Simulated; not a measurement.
# Stretching the linear Co chain, part 3 of 3

Wanted: energy, moment and open channels of the linear Co chain from 12 % compression to 30 % stretch.

DFT PBE, plane waves, PAW; relaxation of a chain's period (the session's first sound run).

So far, conductance of the lead as this run defines it (G₀): step 3 (the chain at a fixed length, period over the relaxed period …) 3.51; step 6 (period over the relaxed period 1, k-mesh 1×1×36) 2.50; step 7 (period over the relaxed period 1.04, k-mesh 1×1×35) 2.50; step 8 (period over the relaxed period 1.08, k-mesh 1×1×34) 2.50; step 9 (period over the relaxed period 1.13, k-mesh 1×1×32) 1.54.

### Step 10. The chain at a fixed length, period over the relaxed period 1.2, k-mesh 1×1×30

Level of this step: DFT PBE, plane waves, PAW; channels and complex bands of a perfect chain.

The period is set to 1.2 times the relaxed one: longer bonds narrow the bands.

The cell differs from the one that the last finished run ended in (c 2.513 → 2.669 Å).

The input, input.yaml:

```yaml
crystal:
  lattice:
    - [7.5, 0.0, 0.0]
    - [0.0, 7.5, 0.0]
    - [0.0, 0.0, 2.6687030009]
  atoms:
    - { symbol: Co, position: [0.5, 0.5, 0.0], spin: 2.06 }
magnetization:
  spin_polarized: true
kpoints:
  mp_grid: { grid: [1, 1, 30] }
scf:
  occupations: { method: fermi_dirac, width: 0.05 }
hamiltonian:
  xc: pbe
output:
  transmission:
    e_range: [-2, 2]
    de: 0.035
    kmesh: [1, 1]
    reduced_basis: true
    leads: [[0, 0]]
  stress: true
```

Started as:

```sh
dft run input.yaml --threads 4 --pin off --max-ram 8192MiB --backend cpu --events-out ev --progress --plain --runs-dir out
```

Numbers of over 12 decimals in the logs are rounded to 6 here.

The program printed:

```text
[...]
Crystal: 1 atoms, lattice volume = 150.115 Å³
Basis set: ecut = 420 eV, 3009 PW (Γ)
Bands: 14, of which v1, the nominal top of the filled ones, is band 9 counted from 1 (8 counted from 0)
Symmetry: 16 space group operations
[...]
k-points: 16 of 30
[...]
Starting moments: Σ|m| = 2.06 μB on 1 of 1 site
[...]
--- Transmission ---
  basis      : 497 plane waves across, 4 finite elements along
  points     : 1, standing for a mesh of 1 x 1
[...]
crystal 0  : Co1, at the sites [0, 0], period 2.6687 Å: whole cells are its period
[...]
filled         : 14.7 meV under the level at which it is neutral
    channels       : 1.000000e0 up, 2.000000e0 down
[...]
[key lines of the parts left out:]
SCF converged after 2 iterations
Magnetization: 2.3930 μB (9.6965 up, 7.3035 down)
Free energy (F): -5122.655314 eV
Fermi energy:    -2.602437 eV
P = ⅓ Tr σ = -1.2184 GPa (-12.184 kbar)
```

Run time: 84 s. Hardware: 4 threads of Arm Neoverse V1, shared host; peak memory 0.51 GiB; 5.1 min of CPU time.

At the computed energy nearest the Fermi level there are 1 spin-up and 2 spin-down channels, and the thermal average gives 1.50 G₀. The change of length costs 0.382 eV a cell and leaves an absolute moment of 2.42 μB a cell.

For the conductance of the lead as this run defines it, step 3 gave 3.51 G₀; this run, with period over the relaxed period 1.2 and k-mesh 1×1×30, gives 1.50 G₀ (-57 %).

### Step 11. At a set period, period over the relaxed period 1.3, k-mesh 1×1×28

The period is set to 1.3 times the relaxed one: longer bonds narrow the bands.

The cell differs from the one that the last finished run ended in (c 2.669 → 2.891 Å).

Edit input.yaml of step 10 so:

```diff
@@ -4,3 +4,3 @@
     - [0.0, 7.5, 0.0]
-    - [0.0, 0.0, 2.6687030009]
+    - [0.0, 0.0, 2.8910949177]
   atoms:
@@ -10,3 +10,3 @@
 kpoints:
-  mp_grid: { grid: [1, 1, 30] }
+  mp_grid: { grid: [1, 1, 28] }
 scf:
```

The program printed:

```text
[...]
Crystal: 1 atoms, lattice volume = 162.624 Å³
Basis set: ecut = 420 eV, 3185 PW (Γ)
Bands: 14, of which v1, the nominal top of the filled ones, is band 9 counted from 1 (8 counted from 0)
Symmetry: 16 space group operations
[...]
k-points: 15 of 28
[...]
Starting moments: Σ|m| = 2.06 μB on 1 of 1 site
[...]
--- Transmission ---
  basis      : 497 plane waves across, 4 finite elements along
  points     : 1, standing for a mesh of 1 x 1
[...]
crystal 0  : Co1, at the sites [0, 0], period 2.8911 Å: whole cells are its period
[...]
filled         : 18.9 meV over the level at which it is neutral
    channels       : 1.000000e0 up, 2.000000e0 down
[...]
[key lines of the parts left out:]
SCF converged after 2 iterations
Magnetization: 2.3817 μB (9.6908 up, 7.3092 down)
Free energy (F): -5122.390161 eV
Fermi energy:    -2.697873 eV
P = ⅓ Tr σ = -1.2063 GPa (-12.063 kbar)
```

Wall time 61 s (4 threads); peak memory 0.47 GiB.

At the computed energy nearest the Fermi level there are 1 spin-up and 2 spin-down channels, and the thermal average gives 1.50 G₀. The change of length costs 0.650 eV a cell and leaves an absolute moment of 2.41 μB a cell.

Between step 3 and this run (period over the relaxed period 1.3 and k-mesh 1×1×28) the value for the conductance of the lead as this run defines it moves from 3.51 G₀ to 1.50 G₀ (-57 %).

### Step 12. The series together

Times are for 4 threads of Arm Neoverse V1, shared host. The runs compared:

```tsv
no.	period over the relaxed period	conductance of the lead as this run defines it (G₀)	absolute moment (μB)	energy at zero smearing less the lowest (eV)	time	memory (GiB)
1	0.88	3.507	2.124	0.3074	20 s	0.46
2	0.92	3.500	2.177	0.1260	18 s	0.46
3	0.96	2.505	2.233	0.03250	53 s	0.51
4	1	2.501	2.288	0	30 s	0.5
5	1.04	2.500	2.322	0.02556	29 s	0.49
6	1.08	2.500	2.346	0.09278	30 s	0.51
7	1.13	1.543	2.365	0.2084	72 s	0.61
8	1.2	1.500	2.416	0.3820	84 s	0.51
9	1.3	1.500	2.409	0.6498	61 s	0.47
```

### Step 13. A varied input

This step: DFT PBE, plane waves, PAW; channels and complex bands of a perfect chain; changed: kpoints.mp_grid.grid = [1, 1, 12], hamiltonian.pseudopotentials = {"kind": "paw_fr"}, magnetization = {"noncollinear": true, "spin_orbit": true}.

The atoms of the run at the relaxed period are kept and the input is varied, to see whether the result depends on it.

input.yaml, the sections that differ from step 11:

```yaml
crystal:
  lattice:
    - [7.5, 0.0, 0.0]
    - [0.0, 7.5, 0.0]
    - [0.0, 0.0, 2.2239191674]
  atoms:
    - { symbol: Co, position: [0.5, 0.5, 0.0], spin: 2.06, spin_axis: [0, 0, 1] }
magnetization:
  noncollinear: true
  spin_orbit: true
kpoints:
  mp_grid: { grid: [1, 1, 12] }
hamiltonian:
  xc: pbe
  pseudopotentials: { kind: paw_fr }
# scf, output: as in step 11
```

The program printed:

```text
Error: inconsistent input (output.transmission.reduced_basis, magnetization.noncollinear): a run with two-component spinors is solved on all plane waves alone: leave reduced_basis out
```

It took 0.07 s on 4 threads; peak memory 0.08 GiB.

The input was rejected at the start.

The program's message: “Error: inconsistent input (output.transmission.reduced_basis, magnetization.noncollinear): a run with two-component spinors is solved on all plane waves alone: leave reduced_basis out”

### Step 14. Summary of results

```json
{
 "relaxed cell length": "2.224 Å",
 "conductance at period × 0.88": "3.51 G₀",
 "conductance at period × 1.0": "2.50 G₀",
 "conductance at period × 1.13": "1.54 G₀",
 "conductance at period × 1.3": "1.50 G₀",
 "absolute moment at period × 0.88": "2.12 μB",
 "absolute moment at period × 1.0": "2.29 μB",
 "absolute moment at period × 1.3": "2.41 μB"
}
```

**Reading.** The conductance goes from 3.51 G₀ at the shortest period to 1.50 G₀ at the longest, as band edges move through the Fermi level. Transport is coherent and elastic here: the atoms are frozen, so scattering by vibrations plays no part. No search over magnetic orders was made; another may lie lower. For the perfect chain only parallel moments were started; its antiparallel and spiral orders were not tested. Conductances of a perfect chain off the multiples of half a G0 come from band edges within the thermal window; the square box also splits pairs of bands that an isolated chain keeps degenerate, which moves such edges. The lead's cell of one atom keeps the chain straight and evenly spaced; a zigzag or dimerised form may lie lower.

[Logs are printed without paths, hosts, clocks, repeated set-up lines and the standing remarks that a program may print on its own settings, such as how far it seeks lower states.]

[Hosts, paths, dates, database ids (printed as entryN), source tags and the programs' standing remarks are cut or masked in the printed files.]
